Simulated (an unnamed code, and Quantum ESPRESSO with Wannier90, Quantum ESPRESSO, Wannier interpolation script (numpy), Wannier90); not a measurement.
# free-standing square Re monolayer, spacing 2.904 A in the unnamed code and in Quantum ESPRESSO with Wannier90

Aim: run one cell of free-standing square Re monolayer, spacing 2.904 A through two programs and see how far the Hall conductivities agree.

Main program and level: unnamed code, and Quantum ESPRESSO with Wannier90; PBE, plane waves, spinors with spin–orbit coupling; Wannier interpolation.

Most raw output is cut from this account.

## Step 1: The structure

The cell holds 1 atom: 1 Re. Its edges and angles: a = 2.904 Å, b = 2.904 Å, c = 14.000 Å, α = 90.0°, β = 90.0°, γ = 90.0°. model lattice. Vacuum lies along c.

As a file:

```cif
data_structure
_symmetry_space_group_name_H-M 'P 1'
_symmetry_Int_Tables_number 1
_cell_length_a 2.9040
_cell_length_b 2.9040
_cell_length_c 14.0000
_cell_angle_alpha 90.000
_cell_angle_beta 90.000
_cell_angle_gamma 90.000
_cell_volume 118.07
loop_
_atom_site_label
_atom_site_type_symbol
_atom_site_fract_x
_atom_site_fract_y
_atom_site_fract_z
_atom_site_occupancy
Re1 Re 0.00000 0.00000 0.50000 1
```

 

## Step 2: The state with spin–orbit coupling, the unnamed code

Anomalous and spin Hall currents need spin–orbit coupling here, so the states are spinors from the start. The run fixes the density and the energy scale for the windows of the Wannier step. With the coupling on, the direction of the moments lowers the symmetry and decides which components may be finite. A path through the zone is solved too, as a test for the model.

Starting order: parallel moments, majority spin along (0.00, 0.00, 1.00).

input.yaml reads:

```yaml
crystal:
  lattice:
    - [2.904, 0.0, 0.0]
    - [0.0, 2.904, 0.0]
    - [0.0, 0.0, 14.0]
  atoms:
    - { symbol: Re, position: [0.0, 0.0, 0.5], spin: 1.0, spin_axis: [0.0, 0.0, 1.0] }
kpoints:
  mp_grid: { grid: [7, 7, 1] }
  band_path:
    path: [[0.0, 0.0, 0.0], [0.0, 0.5, 0.0], [0.5, 0.5, 0.0], [0.0, 0.0, 0.0]]
    npoints: 15
scf:
  occupations: { method: gaussian, width: 0.05 }
  n_extra_bands: 13
  max_iter: 120
hamiltonian:
  xc: pbe
  pseudopotentials: { kind: nc_fr }
magnetization:
  noncollinear: true
  spin_orbit: true
basis:
  ecutwfc: 780.0
output:
  write_bands: true
  eigenvalues: true
checkpoint:
  write: ck
```

Started as:

```console
$ dft run input.yaml --threads 2 --pin off --max-ram 6144MiB --backend cpu --events-out ev --progress --plain --runs-dir out
```

Elapsed: 40 s, on 2 threads of Arm Neoverse V2, shared host; peak memory 0.78 GiB.

Read from the output:

```yaml
fermi_energy: -1.261 eV
magnetization: 1.439 μB
```

The run ends ferromagnetic, in the typed pattern.

The cutoff lies under the one recommended for these potentials, to save time; total energies need not be converged at it.

## Step 3: Wannier functions

Hall sums need up to millions of k-points, far too many to solve directly. Wannier functions carry the Hamiltonian from a coarse mesh to any point. States in the frozen window are kept exactly on the mesh, and the wide outer window gives the s and p orbitals states to project on.

Trial orbitals: Re 6s, Re 6p and Re 5d (18 spinor functions). The windows are counted from the Fermi energy of the run before: outer to 38.0 eV above it, frozen to 3.0 eV.

input.yaml, the sections that differ from step 2:

```yaml
kpoints:
  mp_grid: { grid: [7, 7, 1] }
checkpoint:
  read: ck
  post_process_only: true
output:
  wannier:
    kmesh: [5, 5, 1]
    projections:
      - { species: Re, l: s, shell: 6 }
      - { species: Re, l: p, shell: 6 }
      - { species: Re, l: d, shell: 5 }
    seedname: w
    disentanglement:
      window: [-7.04, 36.74]
      frozen_window: [-7.04, 1.74]
      conv_tol: 1.0e-07
      mix: 1.0
    minimise: true
    conv_tol: 1.0e-05
    max_iter: 1500
    write_tb: true
    ahc: { kmesh: [15, 15, 1], sigma_tolerance_s_per_cm: 10.0 }
# crystal, scf, hamiltonian, magnetization, basis: as in step 2
```

Wall time 3.8 min (2 threads); peak memory 1.8 GiB; 7.5 min of CPU time.

This step gave:

```yaml
gauge_invariant_spread: 18.32 Å²
total_spread: 22.77 Å²
line_searches_of_the_spread: 46
subspace_iterations: 94
mean_miss_of_frozen_states_between_mesh_points: 0.02026 eV
```

The run warns that some states missed the solver's threshold; the test on the path below shows whether that reached the model.

## Step 4: Sums over the zone

The Berry curvature peaks sharply where spin–orbit coupling splits states near the Fermi energy, so the sum is repeated on finer meshes, and a temperature smooths the occupation step.

A script picks the subspace from the projections, lowers the spread by a short descent, and takes spin and orbital operators from the orthonormalised projections. Pairs of states closer than 0.02 eV are damped in the spin and orbital sums (the key broadening serves the optics alone). Meshes are rounded to multiples of the Wannier mesh, and the results are averaged over the point group, which imposes its zeros and equalities. The tops of the windows are set anew from the energies on the Wannier mesh. The key l_leaves_out drops the listed p shells from the orbital operator. The cell holds 14.0 Å along the normal, vacuum included. Logs give S/cm of that cell; tables and results give the sheet's conductance, and components with a current or field along the normal have no meaning. The axis is that of the majority spin, which the programs print as a positive magnetization.

berry.in reads:

```
seed = w
model = projections
fermi_energy = -1.26056
temperature = 300
threads = 2
electrons = 7
moments = -0.000 0.000 0.879
meshes = 55 55 1  120 120 1  180 180 1
reduce_mesh = true
outer_window = -7.04 36.71
frozen_window = -7.04 1.74
subspace_iterations = 15
spread_steps = 150
start = atomic
l_leaves_out = 2  # p shells of the metals
broadening = 0.1
plane = -0.5 -0.5 -0.0  1 0 0  0 1 0
plane_points = 61
node_window = 0.2
node_mesh = 14
tight_binding_limit = true
bands_file = bands.tsv
path = 0 0 0  0 0.5 0  0.5 0.5 0  0 0 0
check_window = 1.5
```

Started as:

```console
$ python berry.py berry.in
```

Elapsed: 8 s, on 2 threads; peak memory 0.27 GiB; 11 s of CPU time.

Counting electrons on the dense mesh moves the Fermi energy by -132 meV from the typed one; the mesh and smearing of the self-consistent run and the miss of the model all enter. All sums of the script use the moved value.

The model follows the run's bands within 1.5 eV of the Fermi energy to 21 meV r.m.s. and 116 meV at worst, inside the 50 and 400 meV that were set as limits.

On the meshes from coarse to fine the Hall conductance at 300 K reads -2.507, -2.496 and -2.497 e²/h. The last step changes it by under 1 %, so at the Fermi energy the sum has settled for this model.

On the meshes from coarse to fine the spin Hall component z:xy at 300 K reads 0.765, 0.763 and 0.764 (hbar/e) e²/h. The last step changes it by under 1 %, so at the Fermi energy the sum has settled for this model.

T = 300 K, mesh [180, 180, 1]. Anomalous Hall conductivity, xy against shift of the Fermi energy, zero at the neutral filling:

shift of the Fermi energy (eV), anomalous Hall conductivity, xy (e²/h) and a bar from the least value:
```
    -1.50       0.05 ####################
    -1.40       0.40 ######################
    -1.30       1.02 #########################
    -1.20       2.15 ##############################
    -1.10       1.14 #########################
    -1.00      -1.38 #############
    -0.90      -1.21 ##############
    -0.80      -1.42 #############
    -0.65      -0.80 ################
    -0.55      -0.45 #################
    -0.45      -0.80 ################
    -0.35       0.04 ####################
    -0.25      -0.18 ###################
    -0.15      -0.78 ################
    -0.05      -2.06 ##########
     0.00      -2.50 #######
     0.05      -2.80 ######
     0.15      -3.19 ####
     0.25      -2.98 #####
     0.35      -2.61 #######
     0.45      -1.71 ###########
     0.55      -1.02 ###############
     0.65      -0.95 ###############
     0.80      -4.04 
     0.90      -2.24 #########
     1.00      -1.13 ##############
     1.10      -0.43 ##################
     1.20      -0.28 ##################
     1.30      -0.48 #################
     1.40      -0.83 ################
     1.50       0.58 ######################
```

T = 300 K, mesh [180, 180, 1]. The spin Hall conductivity, z:xy by shift of the Fermi energy, zero at the neutral filling:

shift of the Fermi energy (eV), spin Hall conductivity, z:xy ((hbar/e) e²/h) and a bar from the least value:
```
    -1.50      -1.77 ####
    -1.40      -1.79 ####
    -1.35      -1.88 ####
    -1.25      -2.38 
    -1.20      -2.44 
    -1.10      -1.53 ######
    -1.00      -0.40 ##############
    -0.95      -0.19 ###############
    -0.85       0.05 #################
    -0.75       0.45 ###################
    -0.70       0.37 ###################
    -0.60       0.23 ##################
    -0.55       0.31 ###################
    -0.45       0.56 ####################
    -0.35       0.82 ######################
    -0.30       0.80 ######################
    -0.20       0.74 #####################
    -0.10       0.69 #####################
    -0.05       0.69 #####################
     0.00       0.76 ######################
     0.05       0.89 ######################
     0.10       1.06 ########################
     0.20       1.45 ##########################
     0.30       1.96 ##############################
     0.35       2.01 ##############################
     0.45       1.82 #############################
     0.55       1.57 ###########################
     0.60       1.42 ##########################
     0.70       0.82 ######################
     0.75       0.10 #################
     0.85      -0.20 ###############
     0.95       0.14 #################
     1.00       0.26 ##################
     1.10       0.32 ###################
     1.20       0.34 ###################
     1.25       0.31 ###################
     1.35       0.11 #################
     1.40       0.03 #################
     1.50       0.54 ####################
```

## Step 5: The state with spin–orbit coupling, Quantum ESPRESSO

The second program starts from the same cell and the same pattern of moments (typed as fractions of the valence charge, somewhat larger).

Starting order: parallel moments, majority spin along (0.00, 0.00, 1.00).

scf.in reads:

```
&control
  calculation = 'scf', prefix = 'w', outdir = './tmp', pseudo_dir = './pseudo'
/
&system
  ibrav = 0, nat = 1, ntyp = 1
  ecutwfc = 49
  occupations = 'smearing', smearing = 'gauss', degauss = 0.009996
  nbnd = 29
  noncolin = .true., lspinorb = .true.
  starting_magnetization(1) = 0.100, angle1(1) = 0.0000, angle2(1) = 0.0000
/
&electrons
  conv_thr = 1e-09, mixing_beta = 0.4, mixing_mode = 'plain', electron_maxstep = 100
/
CELL_PARAMETERS angstrom
 2.90400000 0.00000000 0.00000000
 0.00000000 2.90400000 0.00000000
 0.00000000 0.00000000 14.00000000
ATOMIC_SPECIES
 Re 1.0 Re.upf
ATOMIC_POSITIONS crystal
 Re 0.00000000 0.00000000 0.50000000
K_POINTS automatic
 7 7 1 0 0 0
```

Started as:

```console
$ OMP_NUM_THREADS=1 mpirun -n 2 pw.x -nk 2 -in scf.in > scf.out
```

This step gave:

```yaml
fermi_energy: -1.267 eV
magnetization: 0, 0, 1.31 μB
absolute_magnetization: 1.32 μB
```

The run ends ferromagnetic, in the typed pattern.

## Step 6: Non-self-consistent run

This interface needs every point of a uniform mesh, without symmetry, and many empty states for the outer window.

nscf.in reads:

```
&control
  calculation = 'nscf', prefix = 'w', outdir = './tmp', pseudo_dir = './pseudo', verbosity = 'low'
/
&system
  ibrav = 0, nat = 1, ntyp = 1
  ecutwfc = 49
  occupations = 'smearing', smearing = 'gauss', degauss = 0.009996
  nbnd = 89
  noncolin = .true., lspinorb = .true.
  starting_magnetization(1) = 0.100, angle1(1) = 0.0000, angle2(1) = 0.0000
  nosym = .true., noinv = .true.
/
&electrons
  conv_thr = 1e-09, mixing_beta = 0.4, mixing_mode = 'plain', electron_maxstep = 100, diago_full_acc = .true.
/
CELL_PARAMETERS angstrom
 2.90400000 0.00000000 0.00000000
 0.00000000 2.90400000 0.00000000
 0.00000000 0.00000000 14.00000000
ATOMIC_SPECIES
 Re 1.0 Re.upf
ATOMIC_POSITIONS crystal
 Re 0.00000000 0.00000000 0.50000000
K_POINTS crystal
25
 0.0000000000 0.0000000000 0.0000000000 0.04000000
 0.0000000000 0.2000000000 0.0000000000 0.04000000
 0.0000000000 0.4000000000 0.0000000000 0.04000000
 ... (the rest of the uniform mesh)
```

Started as:

```console
$ OMP_NUM_THREADS=1 mpirun -n 2 pw.x -nk 2 -in nscf.in > nscf.out
```

## Step 7: The interface to Wannier90

Overlaps between neighbouring points give spreads and the position operator; the spin matrices serve the spin current.

pw2wan.in reads:

```
&inputpp
  outdir = './tmp', prefix = 'w', seedname = 'w'
  write_mmn = .true., write_amn = .true., write_spn = .true., spn_formatted = .true.
/
```

Started as:

```console
$ OMP_NUM_THREADS=1 mpirun -n 2 pw2wannier90.x -in pw2wan.in > pw2wannier90.out
```

## Step 8: Wannier90

The subspace is chosen for smoothness across the zone with the frozen states kept; with no localisation steps the functions are the projections of the trial orbitals on that subspace.

w.win reads:

```
num_wann = 18
num_bands = 81
exclude_bands = 1-8
dis_win_max = 25.54
dis_froz_max = 1.73
dis_num_iter = 100
dis_conv_tol = 1e-7
dis_mix_ratio = 0.8
num_iter = 0
conv_tol = 1e-6
conv_window = 4
num_print_cycles = 50
guiding_centres = true
spinors = true
spn_formatted = true
write_u_matrices = true
begin projections
f=0.000000,0.000000,0.500000:s;p;d
end projections
begin unit_cell_cart
ang
 2.90400000 0.00000000 0.00000000
 0.00000000 2.90400000 0.00000000
 0.00000000 0.00000000 14.00000000
end unit_cell_cart
begin atoms_frac
Re 0.00000000 0.00000000 0.50000000
end atoms_frac
mp_grid = 5 5 1
begin kpoints
 0.0000000000 0.0000000000 0.0000000000
 0.0000000000 0.2000000000 0.0000000000
 0.0000000000 0.4000000000 0.0000000000
 ... (the rest of the uniform mesh)
end kpoints
```

Started as:

```console
$ OMP_NUM_THREADS=1 mpirun -n 2 wannier90.x w > wannier90.out
```

Wannier90's subspace iteration was stopped at its cap, which is common practice; the check of the interpolation is the first test of the model.

This step gave:

* gauge-invariant spread: 20.00 Å²
* diagonal spread: 0.004754 Å²
* off-diagonal spread: 12.58 Å²
* total spread: 32.59 Å²

Interpolated by postw90 (geninterp) along a path through the zone, the model misses the run's bands near the Fermi energy by 18 meV r.m.s. (99 meV at most).

## Step 9: Sums over the zone

The same sums are made on Wannier90's model.

A script takes Wannier90's subspace and gauge as they are, with no iterations of its own, and reads the exact spin matrices. Pairs of states closer than 0.02 eV are damped in the spin and orbital sums (the key broadening serves the optics alone). Meshes are rounded to multiples of the Wannier mesh, and the results are averaged over the point group, which imposes its zeros and equalities. The key l_leaves_out drops the listed p shells from the orbital operator. The cell holds 14.0 Å along the normal, vacuum included. Logs give S/cm of that cell; tables and results give the sheet's conductance, and components with a current or field along the normal have no meaning. The axis is that of the majority spin, which the programs print as a positive magnetization.

berry.in reads:

```
seed = w
model = wannier90
reduce_mesh = true
fermi_energy = -1.26661
temperature = 300
threads = 2
electrons = 7
moments = -0.000 -0.000 0.972
meshes = 55 55 1  120 120 1  180 180 1
outer_window = -7.03 25.54
frozen_window = -7.03 1.73
l_leaves_out = 2  # p shells of the metals
broadening = 0.2
plane = -0.5 -0.5 -0.0  1 0 0  0 1 0
plane_points = 61
node_window = 0.2
node_mesh = 14
```

Started as:

```console
$ python berry.py berry.in
```

It took 4.2 s on 2 threads; peak memory 0.13 GiB; 6.8 s of CPU time.

Counting electrons on the dense mesh moves the Fermi energy by -102 meV from the typed one; the mesh and smearing of the self-consistent run and the miss of the model all enter. All sums of the script use the moved value.

The model follows the run's bands within 1.5 eV of the Fermi energy to 18 meV r.m.s. and 99 meV at worst, inside the 50 and 400 meV that were set as limits.

On the meshes from coarse to fine the Hall conductance at 300 K reads -2.475, -2.475 and -2.472 e²/h. The last step changes it by under 1 %, so at the Fermi energy the sum has settled for this model.

On the meshes from coarse to fine the spin Hall component z:xy at 300 K reads 0.738, 0.738 and 0.738 (hbar/e) e²/h. The last step changes it by under 1 %, so at the Fermi energy the sum has settled for this model.

## Step 10: Side by side

Potentials: norm-conserving in the unnamed code, norm-conserving in Quantum ESPRESSO (the same PseudoDojo files). Cutoffs 780 and 666.7 eV, self-consistent meshes 7×7×1 and 7×7×1, smearing 0.05 and 0.136 eV.

```
                                              quantity  unnamed  Quantum ESPRESSO
                          Hall conductivity, xy (e²/h)   -2.497            -2.472
                        Nernst conductivity, xy (nA/K)    2.059             1.438
                spin Hall conductivity ((hbar/e) e²/h)    0.764             0.738
miss along the path near the Fermi energy, r.m.s. (eV)  0.02112            0.0184
```

The runs together. Table of anomalous Hall conductivity by shift of the Fermi energy, zero at the neutral filling:

```
shift of the Fermi energy (eV)  unnamed (e²/h)  Quantum ESPRESSO (e²/h)
                         -1.50          0.051                    0.075
                         -1.35          0.633                     1.32
                         -1.20           2.15                     1.54
                         -1.05          -0.15                    -0.98
                         -0.95          -1.60                   -0.806
                         -0.80          -1.42                    -1.44
                         -0.65         -0.796                   -0.841
                         -0.50         -0.709                   -0.595
                         -0.35          0.035                    0.561
                         -0.20         -0.408                   -0.339
                         -0.05          -2.06                    -2.16
                          0.00          -2.50                    -2.47
                          0.05          -2.80                    -2.67
                          0.20          -3.10                    -2.74
                          0.35          -2.61                    -2.39
                          0.50          -1.27                    -1.32
                          0.65         -0.953                   -0.942
                          0.80          -4.04                    -3.24
                          0.95          -1.60                    -1.45
                          1.05         -0.705                   -0.928
                          1.20         -0.282                   -0.328
                          1.35         -0.721                   -0.309
                          1.50          0.579                     1.04
```

## Step 11: By hand

The log gives -684.2 S/cm for a cell 14.00 Å high. A sheet's conductance is that value times the height: -684.2 S/cm × 14.00×10⁻⁸ cm = -9.579×10⁻⁵ S. One quantum is e²/h = 3.874×10⁻⁵ S, so the sheet carries -2.472 e²/h, whatever the vacuum.

## Step 12: Results

- Hall conductivity, xy, the unnamed code: -2.497 e²/h
- Hall conductivity, xy, Quantum ESPRESSO: -2.472 e²/h
- spin Hall conductivity, the unnamed code: 0.764 (hbar/e) e²/h
- spin Hall conductivity, Quantum ESPRESSO: 0.738 (hbar/e) e²/h

The Hall conductivities, -2.50 and -2.47, differ by 1.0 % of the larger. The spin Hall conductivities, 0.764 and 0.738, differ by 3.4 % of the larger. A shift of the Fermi energy by ±0.1 eV moves the largest component of the unnamed-code model between -3.05 and -1.41 e²/h, so doping, disorder or another functional can change it much. Leaving out the off-diagonal position elements (the tight-binding limit) moves the Hall vector by 1.8 %. Over the scan the two curves (xy) lie furthest apart at a shift of -1.10 eV (1.14 against -0.18), which is 33 % of the larger curve's peak. Both models are summed by one script on like meshes, so this tests the states and the Wannier functions, not the sum. The spin operators differ too: projected for the unnamed code, exact for Quantum ESPRESSO. The self-consistent runs give net moments of 1.44 and 1.31 μB a cell. In the results only the spin Hall component with the spin along the moments is given; where spin–orbit splittings are small, it also hangs on the damping of close pairs (0.02 eV here). Only the intrinsic part is computed; wherever there are carriers, scattering adds side-jump and skew parts of either sign. The typed magnetic state was kept; it was not shown to be the lowest, and a real sample may order otherwise. The atoms were not relaxed.

[Logs and program files are shortened in this print: banners, set-up blocks, solver, clock and traceback lines can be left out without a mark of their own.]

[Logs are printed without paths, hosts, clocks, repeated set-up lines and the standing remarks that a program may print on its own settings, such as how far it seeks lower states.]

[Hosts, paths, dates, database ids (printed as entryN), source tags and the programs' standing remarks are cut or masked in the printed files.]

[Where a cell is said to come from a database of computed structures, the database is the Materials Project.]

[Lattice constants of own cells that a recipe calls measured were typed without a cited source.]

[This study's Quantum ESPRESSO runs used version 7.5.]
